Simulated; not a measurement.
# Is CaGePd in the AlB2 type a stable metal?

The plan: relax CaGePd in the AlB2 type, check its phonons, and, if the lattice is stable, compute its Eliashberg function and ρ(T).

Method: DFT LDA, scalar-relativistic, plane waves, PAW; PAW set soft_1.

The structure was built from a prototype and need not be the compound's stable phase.

### Step 1. Set-up

The structure is hexagonal, space group P-6m2 (No. 187). The conventional cell has a = 4.461 Å, b = 4.461 Å, c = 4.685 Å, α = 90.00°, β = 90.00°, γ = 120.00°. Nearest to Ca lie 6 Pd at 3.48 Å and 6 Ge at 3.48 Å. Nearest to Ge lie 3 Pd at 2.58 Å and 6 Ca at 3.48 Å. Nearest to Pd lie 3 Ge at 2.58 Å and 6 Ca at 3.48 Å. Farther neighbours are not listed.

### Step 2. Rough relaxation

The start is far from rest, so a relaxation with loose thresholds does the first part.

Contents of input.yaml:

```yaml
crystal:
  lattice:
    - [4.46145, 0.0, 0.0]
    - [-2.23073, 3.86373, 0.0]
    - [0.0, 0.0, 4.68453]
  atoms:
    - { symbol: Ca, position: [0.0, 0.0, 0.0] }
    - { symbol: Ge, position: [0.33333333, 0.66666667, 0.5] }
    - { symbol: Pd, position: [0.66666667, 0.33333333, 0.5] }
kpoints:
  mp_grid: { grid: [6, 6, 4] }
hamiltonian:
  xc: lda
  pseudopotentials: { kind: paw, paw: { folder: soft_1 }, xc_functional: pbe }
scf:
  occupations: { method: gaussian, width: 0.1 }
output:
  forces: true
  stress: true
  eigenvalues: true
relax:
  adjacent_minimum: "off"
  f_tol: 0.05
  max_steps: 80
  cell: { stress_tol: 0.5 }
```

Run with:

```console
dft run input.yaml --threads 4 --pin off --max-ram 12288MiB --backend cpu --events-out ev --progress --plain --runs-dir out
```

Numbers of over 12 decimals in the logs are rounded to 6 here.

What it wrote:

```text
The last accepted step is kept in <dir> (removed where the run ends without a failure and the disk answers)
Engine: dft, aarch64-unknown-linux-gnu
Pseudopotentials: kind: paw
Pseudopotential: Ca, paw, valence charge 10, recommended cutoff 420 eV (normal), soft_1/Ca.paw
Pseudopotential: Ge, paw, valence charge 14, recommended cutoff 420 eV (normal), soft_1/Ge.paw
Pseudopotential: Pd, paw, valence charge 18, recommended cutoff 420 eV (normal), soft_1/Pd.paw
Functional definition: SPW92
  exchange = slater_x
  correlation = pw_c
Crystal: 3 atoms, lattice volume = 80.751 Å³
Basis set: ecut = 420 eV, 1545 PW (Γ)
Bands: 26, of which v1, the nominal top of the filled ones, is band 21 counted from 1 (20 counted from 0)
Symmetry: 12 space group operations
Space group: P-6m2 (ITA 187), of the structure as read, at distance tolerance 4.3e-5 Å
k-points: 21 of 144 (time reversal used)
Non-local potential: Ca, projectors of the file, l = 0: 3, l = 1: 2, l = 2: 2
Non-local potential: Ge, projectors of the file, l = 0: 2, l = 1: 2, l = 2: 3, l = 3: 1
Non-local potential: Pd, projectors of the file, l = 0: 2, l = 1: 2, l = 2: 2, l = 3: 1
PAW form: soft (Blöchl's): semilocal exchange-correlation on the pseudo side does not see the compensation charge
PAW frozen core: Ca, regenerated for the run's functional, and the local potential with it (the file was generated under x = pbe(κ = 0.804, μ = 0.219515), c = pbe(β = 0.066725))
PAW frozen core: Ge, regenerated for the run's functional, and the local potential with it (the file was generated under x = pbe(κ = 0.804, μ = 0.219515), c = pbe(β = 0.066725))
PAW frozen core: Pd, regenerated for the run's functional, and the local potential with it (the file was generated under x = pbe(κ = 0.804, μ = 0.219515), c = pbe(β = 0.066725))
PAW one-centre angular grid: Ca, 110 points (default); XC on 64 Gauss nodes
PAW one-centre angular grid: Ge, 590 points (default); XC on 64 Gauss nodes
PAW one-centre angular grid: Pd, 590 points (default); XC on 64 Gauss nodes
Initial density: superposition of atomic densities (chi_scale 0.1, normalization cell, long waves kept (reshape's long-wave potential 0.00 eV rms))
Initial wavefunctions: pseudopotential atomic-orbital guess
Functional: x = slater, c = lda
SCF iter   1: F=—  HF=-12851.233534 eV  |F-HF|=—  |Δ(HF+E_count)|=         —  Δρ=4.30e-1  dr2=3.32e2  ethr=3.10e-3  ⟨swp⟩=7.2  Hψ=2851  notcnv=0
preconditioner: auto → Kerker (q_TF=auto, 2.447 Å⁻¹)  [metal: Δε(μ)=0.002 eV  Ē_g=3.548 eV  σ=0.100 eV  W_gap=0.01  n_scr=20 (ndim 8)  ℏωp=16.5 eV  f_vac=0.000  D(μ)=11.93/eV (n_scr^D=198)]
SCF iter   2: F=—  HF=-12837.646737 eV  |F-HF|=—  |Δ(HF+E_count)|=    1.36e1  Δρ=1.08e-1  dr2=1.46e1  ethr=3.10e-3  ⟨swp⟩=5.2  Hψ=1499  notcnv=0
SCF iter   3: F=—  HF=-12835.146532 eV  |F-HF|=—  |Δ(HF+E_count)|=    2.50e0  Δρ=4.89e-2  dr2=3.44e0  ethr=3.10e-3  ⟨swp⟩=3.2  Hψ=1290  notcnv=0  defer=11
SCF iter   4: F=—  HF=-12834.396986 eV  |F-HF|=—  |Δ(HF+E_count)|=   7.50e-1  Δρ=1.29e-2  dr2=2.92e-1  ethr=3.10e-3  ⟨swp⟩=3.8  Hψ=1132  notcnv=0  defer=10
SCF iter   5: F=—  HF=-12834.343724 eV  |F-HF|=—  |Δ(HF+E_count)|=   5.33e-2  Δρ=3.57e-3  dr2=2.02e-2  ethr=6.96e-4  ⟨swp⟩=2.9  Hψ=1052  notcnv=0  defer=11
SCF iter   6: F=—  HF=-12834.337301 eV  |F-HF|=—  |Δ(HF+E_count)|=   6.42e-3  Δρ=2.08e-3  dr2=8.47e-3  ethr=4.80e-5  ⟨swp⟩=2.4  Hψ=838  notcnv=0  defer=11
SCF iter   7: F=—  HF=-12834.335550 eV  |F-HF|=—  |Δ(HF+E_count)|=   1.75e-3  Δρ=1.28e-3  dr2=3.99e-3  ethr=2.02e-5  ⟨swp⟩=2.0  Hψ=779  notcnv=0  defer=11
SCF iter   8: F=—  HF=-12834.334819 eV  |F-HF|=—  |Δ(HF+E_count)|=   7.31e-4  Δρ=5.45e-4  dr2=7.13e-4  ethr=9.50e-6  ⟨swp⟩=1.7  Hψ=558  notcnv=0  defer=11
SCF iter   9: F=—  HF=-12834.334695 eV  |F-HF|=—  |Δ(HF+E_count)|=   1.24e-4  Δρ=2.61e-4  dr2=1.57e-4  ethr=1.70e-6  ⟨swp⟩=1.4  Hψ=549  notcnv=0  defer=11
SCF iter  10: F=—  HF=-12834.334650 eV  |F-HF|=—  |Δ(HF+E_count)|=   4.51e-5  Δρ=4.96e-5  dr2=4.31e-6  ethr=3.75e-7  ⟨swp⟩=2.0  Hψ=761  notcnv=0  defer=11
SCF iter  11: F=—  HF=-12834.334648 eV  |F-HF|=—  |Δ(HF+E_count)|=   2.32e-6  Δρ=1.58e-5  dr2=4.11e-7  ethr=1.03e-8  ⟨swp⟩=1.8  Hψ=588  notcnv=0  defer=11
SCF iter  12: F=-12834.334648 eV  HF=-12834.334648 eV  |F-HF|=1.24e-8  |Δ(HF+E_count)|=   6.08e-8  Δρ=3.99e-6  dr2=2.42e-8  ethr=2.38e-10  ⟨swp⟩=8.3  Hψ=2632  notcnv=0
SCF 1 converged in 12 iterations: F = -12834.334648 eV  dr2 = 2.42e-8
  greatest PAW one-centre occupation: 0.999 electrons in one spin orbital (limit 2), on the Pd atom at site 2 (counted from 0), in its partial waves of l = 0
relax step   1: F+E_penalty+E_count = -12834.33464771 eV  Δ(F+E_penalty+E_count) = +0.000e0 eV  max|allowed force component| = 4.009e-17 eV/Å  Δτ_max = 0.0000 Å  P = -12.225 GPa  Ω = 80.751 Å³  (12 SCF iters, dr2 threshold 1.00e-7 eV, accepted)
Crystal: 3 atoms, lattice volume = 70.464 Å³
Basis set: ecut = 420 eV, 1413 PW (Γ)
Initial density: handed on by an earlier stage of this run
Initial wavefunctions: those handed on with the density
iter 1 solved again at ethr=2.96e-3 eV; its pass at ethr=3.10e-3 eV (dr2=1.24e0 eV) is discarded
SCF iter   1: F=—  HF=-12835.207617 eV  |F-HF|=—  |Δ(HF+E_count)|=         —  Δρ=3.04e-2  dr2=1.26e0  ethr=2.96e-3  ⟨swp⟩=1.0  Hψ=2803  notcnv=0
preconditioner: auto → Resta (q_TF=auto, 2.503 Å⁻¹)  ε∞=3.5  [insulator: Δε(μ)=0.104 eV  Ē_g=15.977 eV  σ=0.100 eV  W_gap=0.53  n_scr=20 (ndim 8)  ℏωp=25.0 eV  f_vac=0.000  D(μ)=2.31/eV (n_scr^D=20)  ε∞_Penn≈3.5]
SCF iter   2: F=—  HF=-12835.030161 eV  |F-HF|=—  |Δ(HF+E_count)|=   1.77e-1  Δρ=9.49e-3  dr2=1.45e-1  ethr=2.96e-3  ⟨swp⟩=2.0  Hψ=746  notcnv=0
SCF iter   3: F=—  HF=-12835.001300 eV  |F-HF|=—  |Δ(HF+E_count)|=   2.89e-2  Δρ=2.67e-3  dr2=1.15e-2  ethr=3.46e-4  ⟨swp⟩=1.1  Hψ=718  notcnv=0  defer=1
SCF iter   4: F=—  HF=-12834.998562 eV  |F-HF|=—  |Δ(HF+E_count)|=   2.74e-3  Δρ=3.78e-4  dr2=8.36e-5  ethr=2.73e-5  ⟨swp⟩=2.0  Hψ=701  notcnv=0  defer=1
SCF iter   5: F=—  HF=-12834.998551 eV  |F-HF|=—  |Δ(HF+E_count)|=   1.13e-5  Δρ=1.51e-4  dr2=1.37e-5  ethr=1.99e-7  ⟨swp⟩=2.0  Hψ=870  notcnv=0  defer=1
SCF iter   6: F=—  HF=-12834.998535 eV  |F-HF|=—  |Δ(HF+E_count)|=   1.60e-5  Δρ=4.04e-5  dr2=1.14e-6  ethr=3.25e-8  ⟨swp⟩=2.0  Hψ=859  notcnv=0  defer=1
SCF iter   7: F=-12834.998535 eV  HF=-12834.998535 eV  |F-HF|=2.10e-8  |Δ(HF+E_count)|=   4.38e-8  Δρ=7.59e-6  dr2=4.66e-8  ethr=7.14e-10  ⟨swp⟩=6.4  Hψ=2124  notcnv=0
SCF 2 converged in 7 iterations: F = -12834.998535 eV  dr2 = 4.66e-8
[...]
SCF iter   2: F=—  HF=-12835.209231 eV  |F-HF|=—  |Δ(HF+E_count)|=   1.38e-1  Δρ=1.09e-2  dr2=5.38e-2  ethr=1.99e-3  ⟨swp⟩=2.0  Hψ=832  notcnv=0
preconditioner: auto → Resta (q_TF=auto, 2.555 Å⁻¹)  ε∞=3.6  [insulator: Δε(μ)=0.132 eV  Ē_g=16.515 eV  σ=0.100 eV  W_gap=0.65  n_scr=20 (ndim 8)  ℏωp=26.6 eV  f_vac=0.000  D(μ)=1.67/eV (n_scr^D=8)  ε∞_Penn≈3.6]
SCF iter   3: F=—  HF=-12835.195233 eV  |F-HF|=—  |Δ(HF+E_count)|=   1.40e-2  Δρ=4.18e-3  dr2=1.45e-2  ethr=1.28e-4  ⟨swp⟩=2.0  Hψ=882  notcnv=0  defer=4
SCF iter   4: F=—  HF=-12835.190951 eV  |F-HF|=—  |Δ(HF+E_count)|=   4.28e-3  Δρ=1.25e-3  dr2=1.61e-3  ethr=3.45e-5  ⟨swp⟩=2.6  Hψ=863  notcnv=0  defer=4
SCF iter   5: F=—  HF=-12835.190359 eV  |F-HF|=—  |Δ(HF+E_count)|=   5.92e-4  Δρ=2.60e-4  dr2=6.59e-5  ethr=3.83e-6  ⟨swp⟩=2.0  Hψ=863  notcnv=0  defer=4
SCF iter   6: F=—  HF=-12835.190328 eV  |F-HF|=—  |Δ(HF+E_count)|=   3.05e-5  Δρ=7.68e-5  dr2=4.23e-6  ethr=1.57e-7  ⟨swp⟩=2.0  Hψ=868  notcnv=0  defer=6
SCF iter   7: F=-12835.190328 eV  HF=-12835.190328 eV  |F-HF|=6.49e-9  |Δ(HF+E_count)|=   4.26e-7  Δρ=1.05e-5  dr2=6.52e-8  ethr=7.14e-10  ⟨swp⟩=5.5  Hψ=2501  notcnv=0
SCF 3 converged in 7 iterations: F = -12835.190328 eV  dr2 = 6.52e-8
relax step   3: F+E_penalty+E_count = -12835.19032798 eV  Δ(F+E_penalty+E_count) = -1.918e-1 eV  max|allowed force component| = 5.551e-17 eV/Å  Δτ_max = 0.0000 Å  P = +0.960 GPa  Ω = 62.314 Å³  energy of the carried Pulay correction = +1.988e-3 eV  (7 SCF iters, dr2 threshold 3.00e-7 eV, accepted)
[...]
relax step   4: F+E_penalty+E_count = -12835.21972043 eV  Δ(F+E_penalty+E_count) = -2.939e-2 eV  max|allowed force component| = 4.934e-17 eV/Å  Δτ_max = 0.0000 Å  P = +0.054 GPa  Ω = 61.827 Å³  energy of the carried Pulay correction = +2.042e-3 eV  (7 SCF iters, dr2 threshold 3.00e-7 eV, accepted)
[...]
relax step   5: F+E_penalty+E_count = -12835.25741196 eV  Δ(F+E_penalty+E_count) = -3.769e-2 eV  max|allowed force component| = 8.635e-17 eV/Å  Δτ_max = 0.0000 Å  P = +0.295 GPa  Ω = 60.014 Å³  energy of the carried Pulay correction = +2.260e-3 eV  (6 SCF iters, dr2 threshold 3.00e-7 eV, accepted)
[...]
relax step   6: F+E_penalty+E_count = -12835.25436222 eV  Δ(F+E_penalty+E_count) = +3.050e-3 eV  max|allowed force component| = 5.551e-17 eV/Å  Δτ_max = 0.0000 Å  P = +0.322 GPa  Ω = 58.604 Å³  energy of the carried Pulay correction = +2.433e-3 eV  (7 SCF iters, dr2 threshold 3.00e-7 eV, rejected (line search))
[...]
relax step   7: F+E_penalty+E_count = -12835.26168016 eV  Δ(F+E_penalty+E_count) = -4.268e-3 eV  max|allowed force component| = 7.093e-17 eV/Å  Δτ_max = 0.0000 Å  P = -0.066 GPa  Ω = 59.590 Å³  energy of the carried Pulay correction = +2.310e-3 eV  (7 SCF iters, accepted)
Initial wavefunctions: pseudopotential atomic-orbital guess (no wavefunctions were taken with the density)
iter 1 solved again at ethr=1.48e-6 eV; its pass at ethr=3.10e-3 eV (dr2=6.22e-4 eV) is discarded
SCF iter   1: F=—  HF=-12835.259694 eV  |F-HF|=—  |Δ(HF+E_count)|=         —  Δρ=2.56e-4  dr2=4.90e-6  ethr=1.48e-6  ⟨swp⟩=2.7  Hψ=3642  notcnv=0
preconditioner: auto → Resta (q_TF=auto, 2.574 Å⁻¹)  ε∞=3.7  [insulator: Δε(μ)=0.138 eV  Ē_g=16.646 eV  σ=0.100 eV  W_gap=0.60  n_scr=20 (ndim 8)  ℏωp=27.2 eV  f_vac=0.000  D(μ)=3.32/eV (n_scr^D=26)  ε∞_Penn≈3.7]
SCF iter   2: F=—  HF=-12835.259690 eV  |F-HF|=—  |Δ(HF+E_count)|=   3.94e-6  Δρ=1.33e-4  dr2=1.65e-6  ethr=1.17e-8  ⟨swp⟩=2.0  Hψ=966  notcnv=0
SCF iter   3: F=—  HF=-12835.259693 eV  |F-HF|=—  |Δ(HF+E_count)|=   2.88e-6  Δρ=3.84e-5  dr2=1.19e-7  ethr=3.93e-9  ⟨swp⟩=2.1  Hψ=784  notcnv=0
SCF iter   4: F=—  HF=-12835.259693 eV  |F-HF|=—  |Δ(HF+E_count)|=   1.66e-8  Δρ=3.22e-6  dr2=4.19e-9  ethr=2.83e-10  ⟨swp⟩=2.3  Hψ=813  notcnv=0
iter 5 did not close the SCF: its close was put off for the readings that it lacked (scf_convergence_deferred on its scf_iter line)
SCF iter   5: F=-12835.259693 eV  HF=-12835.259693 eV  |F-HF|=1.49e-10  |Δ(HF+E_count)|=  2.95e-10  Δρ=9.65e-7  dr2=2.95e-10  ethr=9.98e-12  ⟨swp⟩=2.0  Hψ=869  notcnv=0
SCF iter   6: F=-12835.259693 eV  HF=-12835.259693 eV  |F-HF|=1.09e-11  |Δ(HF+E_count)|=  2.76e-10  Δρ=2.20e-7  dr2=1.09e-11  ethr=1.00e-12  ⟨swp⟩=2.0  Hψ=1765  notcnv=0
SCF 8 converged in 6 iterations: F = -12835.259693 eV  dr2 = 1.09e-11
relax step   8: F+E_penalty+E_count = -12835.25969308 eV  Δ(F+E_penalty+E_count) = +1.987e-3 eV  max|allowed force component| = 7.401e-17 eV/Å  Δτ_max = 0.0000 Å  P = -0.069 GPa  Ω = 59.590 Å³  stress off target by 9.45e-2 GPa  SCF on the basis re-selected at this cell (its energy is not comparable with the rows above)  (6 SCF iters)
basis re-selected at this cell: Δ(F+E_penalty+E_count) = +1.987e-3 eV, ΔP = -0.003 GPa vs the last step (what re-selecting the basis moved, of the pressure what is left beyond the Pulay correction that the steps carried, after the strain that the cell walked since its last selection, with what the two solves' SCF thresholds leave and, on support functions, any second-order correction that the steps lacked; it is no measure of the basis error at this ecutwfc). The dense FFT grid was sized anew with the basis: this SCF ran on 30×30×27 points, the steps before it on 30×30×32, so part of this shift can come from that change (see relax.cell in the input reference). [rest of the remark cut]
SCF converged after 6 iterations
Free energy (F): -12835.259693 eV
Harris-Foulkes:  -12835.259693 eV  (|F-HF|=1.09e-11)
Internal energy: -12835.243120 eV  (E = F + TS)
E sigma→0 (E₀):  -12835.251406 eV
Entropy (-TS):   -0.016573 eV (-5.524 meV/atom)
Fermi energy:    11.687743 eV
--- Per-component energies (eV) ---
  E_band       = -489.537890
  E_kinetic    = 800.454133
  E_local      = -5358.345347  (includes V_loc(G=0)·N_el)
  E_nonlocal   = 688.914563
  E_hartree    = 2288.837082
  E_xc         = -337.625017
  E_vxc        = -401.406160  (∫ρ·V_xc dr)
  E_paw        = -6440.038522  (= ΣΔE_a)
  E_vpaw       = -796.829564  (= ΣTr[D̂ρ^β])
  E_aug_tail   = 0.000212  (compensation charges beyond the density's cutoff)
  E_ewald      = -4480.312450
  E_core_change = 2.872227  (= ΣΔE_core)
  E_smearing   = -0.016573  (= −TS)
  E_closure    = 0.000000  (closes the sum)
  Σ components = -12835.259693   (vs F -12835.259693, Δ=0.00e0)
--- Forces (eV/Å), atoms counted from 1 ---
  atom   1  Ca    -0.00000000     0.00000000     0.00000000
  atom   2  Ge    -0.00000000     0.00000000     0.00000000
  atom   3  Pd    -0.00000000    -0.00000000     0.00000000
  max |Σ_I F_I| component: 1.11e-16 eV/Å
--- Stress (GPa, compression-positive) ---
       -0.094474      -0.000000       0.000000
       -0.000000      -0.094474       0.000000
        0.000000       0.000000      -0.017344
  P = ⅓ Tr σ = -0.0688 GPa (-0.688 kbar)
--- Band table (eV; the first three rows and the last of 21) ---
  k-point 0: bands = [... 17 lower, 8.8551, 8.8551, 12.5409, 12.8067, 12.8067, 13.3382, 14.9783, 16.1593, ... 1 higher]
  k-point 1: bands = [... 17 lower, 8.6891, 8.6891, 10.5023, 13.4416, 13.4416, 14.2796, 15.3270, 15.3270, ... 1 higher]
  k-point 2: bands = [... 17 lower, 8.5170, 8.5170, 9.6905, 14.9242, 14.9242, 14.9376, 14.9376, 15.3543, ... 1 higher]
  k-point 20: bands = [... 17 lower, 8.3418, 9.2714, 9.9744, 10.0377, 11.0704, 12.3922, 16.3448, 16.6102, ... 1 higher]
--- Relaxed structure (7 steps of the walk, 6 accepted, 1 SCFs on fresh bases) ---
  F+E_penalty+E_count = -12835.25969308 eV   max|allowed force component| = 7.401e-17 eV/Å   (the final SCF, on the basis selected at the relaxed cell)
  cell:  # Å, volume = 59.5897 Å³
    - [4.238372, 2.7424097428008813e-6, 0.0]
    - [-2.119188, 3.670536, 0.0]
    - [0.0, 0.0, 3.830384]
  atoms:
    - { symbol: Ca, position: [0, 0, 0.0] }
    - { symbol: Ge, position: [0.333333, 0.666667, 0.5] }
    - { symbol: Pd, position: [0.666667, 0.333333, 0.5] }
```

The job ended after 12 s (4 threads of Arm Neoverse V1, shared host; peak memory 0.35 GiB).

Relaxation path:

```
step  energy less that of the first step (eV)  largest force component (eV/Å)  pressure (GPa)  volume (Å³)
   1                                   0.0000                          0.0000          -12.23        80.75
   2                                  -0.6639                          0.0000           -7.25        70.46
   3                                  -0.8557                          0.0000            0.96        62.31
   4                                  -0.8851                          0.0000            0.05        61.83
   5                                  -0.9228                          0.0000            0.30        60.01
   6                                  -0.9197                          0.0000            0.32        58.60
   7                                  -0.9270                          0.0000           -0.07        59.59
  8*                                  -0.9250                          0.0000           -0.07        59.59
```

Relaxation steps marked * repeat the geometry before them on a plane-wave basis chosen anew for their cell, so energy and pressure can jump there. Relaxation step 6 was tried and not accepted.

Forces are held to the 12 operations that the run works with; a distortion that breaks them can't arise in this run.

```
     cell as run  before  after   change
           a (Å)   4.461  4.238   -5.0 %
           b (Å)   4.461  4.238   -5.0 %
           c (Å)   4.685  3.830  -18.2 %
volume (Å³/atom)   26.92  19.86  -26.2 %
```

Final coordinates:

```cif
data_structure
_symmetry_space_group_name_H-M 'P 1'
_symmetry_Int_Tables_number 1
_cell_length_a 4.2384
_cell_length_b 4.2384
_cell_length_c 3.8304
_cell_angle_alpha 90.000
_cell_angle_beta 90.000
_cell_angle_gamma 120.000
_cell_volume 59.59
loop_
_atom_site_label
_atom_site_type_symbol
_atom_site_fract_x
_atom_site_fract_y
_atom_site_fract_z
_atom_site_occupancy
Ca1 Ca 0.00000 0.00000 0.00000 1
Ge2 Ge 0.33333 0.66667 0.50000 1
Pd3 Pd 0.66667 0.33333 0.50000 1
```

This step gave:

| Property | Result |
| --- | --- |
| pressure | -0.06876 GPa |
| volume per atom | 19.86 Å³/atom |
| metallic on mesh | yes |
| gap on the k-mesh | 0 eV |

The largest force is now zero by symmetry and the largest stress component 0.094 GPa.

### Step 3. Relaxing cell and atoms

The structure is brought to rest under this functional.

input.yaml, the sections that differ from step 2:

```yaml
crystal:
  lattice:
    - [4.2383717906, 2.7424e-06, 0.0]
    - [-2.1191882703, 3.6705362701, 0.0]
    - [0.0, 0.0, 3.8303840074]
  atoms:
    - { symbol: Ca, position: [0.0, 0.0, 0.0] }
    - { symbol: Ge, position: [0.3333333333, 0.6666666667, 0.5] }
    - { symbol: Pd, position: [0.6666666667, 0.3333333333, 0.5] }
kpoints:
  mp_grid: { grid: [9, 9, 8] }
relax:
  adjacent_minimum: "off"
  f_tol: 0.005
  max_steps: 80
  cell: { stress_tol: 0.05 }
# hamiltonian, scf, output: as in step 2
```

What it wrote:

```text
[the first part of the log is left out]
  E_paw        = -6439.982952  (= ΣΔE_a)
  E_vpaw       = -796.685938  (= ΣTr[D̂ρ^β])
  E_aug_tail   = 0.000218  (compensation charges beyond the density's cutoff)
  E_ewald      = -4564.736699
  E_core_change = 2.872227  (= ΣΔE_core)
  E_smearing   = -0.006250  (= −TS)
  E_closure    = -0.000000  (closes the sum)
  Σ components = -12835.330372   (vs F -12835.330372, Δ=0.00e0)
[...]
--- Stress (GPa, compression-positive) ---
        0.037927       0.000000       0.000000
        0.000000       0.037927       0.000000
        0.000000       0.000000       0.000927
  P = ⅓ Tr σ = 0.0256 GPa (0.256 kbar)
--- Band table (eV; the first three rows and the last of 60) ---
[...]
--- Relaxed structure (5 steps of the walk, 4 accepted, 1 SCFs on fresh bases) ---
[...]
cell:  # Å, volume = 57.8890 Å³
    - [4.297443, 2.780628574272828e-6, 0]
    - [-2.148724, 3.721694, 2.793195810073429e-18]
    - [0, 2.914836354443087e-18, 3.619472]
  atoms:
    - { symbol: Ca, position: [0, 0, 0] }
    - { symbol: Ge, position: [0.333333, 0.666667, 0.500000] }
    - { symbol: Pd, position: [0.666667, 0.333333, 0.500000] }
```

Wall time 19 s (4 threads); peak memory 0.43 GiB; 70 s of CPU time.

The steps of the relaxation:

```
step  energy less that of the first step (eV)  largest force component (eV/Å)  pressure (GPa)  volume (Å³)
   1                                   0.0000                          0.0000           -0.16        59.59
   2                                  -0.0194                          0.0000            0.36        58.47
   3                                  -0.0160                          0.0000           -1.90        58.55
   4                                  -0.0266                          0.0000            0.09        58.05
   5                                  -0.0271                          0.0000            0.03        57.89
   6                                  -0.0269                          0.0000            0.03        57.89
```

The log counts 1 steps on a newly chosen plane-wave basis, not all of them marked here; energy and pressure can jump at such steps. Relaxation step 3 was tried and not accepted.

```
conventional cell, symmetrised  before  after  change
                         a (Å)   4.238  4.297  +1.4 %
                         b (Å)   4.238  4.297  +1.4 %
                         c (Å)   3.830  3.619  -5.5 %
              volume (Å³/atom)   19.86  19.30  -2.9 %
```

The relaxed structure:

```xyz
3
Lattice="4.2974 0.0000 0.0000 -2.1487 3.7217 0.0000 0.0000 0.0000 3.6195" Properties=species:S:1:pos:R:3 pbc="T T T"
Ca    0.0000    0.0000    0.0000
Ge    0.0000    2.4811    1.8097
Pd    2.1487    1.2406    1.8097
```

Numbers from this step:

```
pressure        : 0.02559 GPa
volume per atom : 19.30 Å³/atom
```

The largest force is now zero by symmetry and the largest stress component 0.038 GPa.

[end of part 1 of 3]

[Logs are printed without paths, hosts, clocks, repeated set-up lines and the standing remarks that a program may print on its own settings, such as how far it seeks lower states.]

[Hosts, paths, dates, database ids (printed as entryN), source tags and the programs' standing remarks are cut or masked in the printed files.]
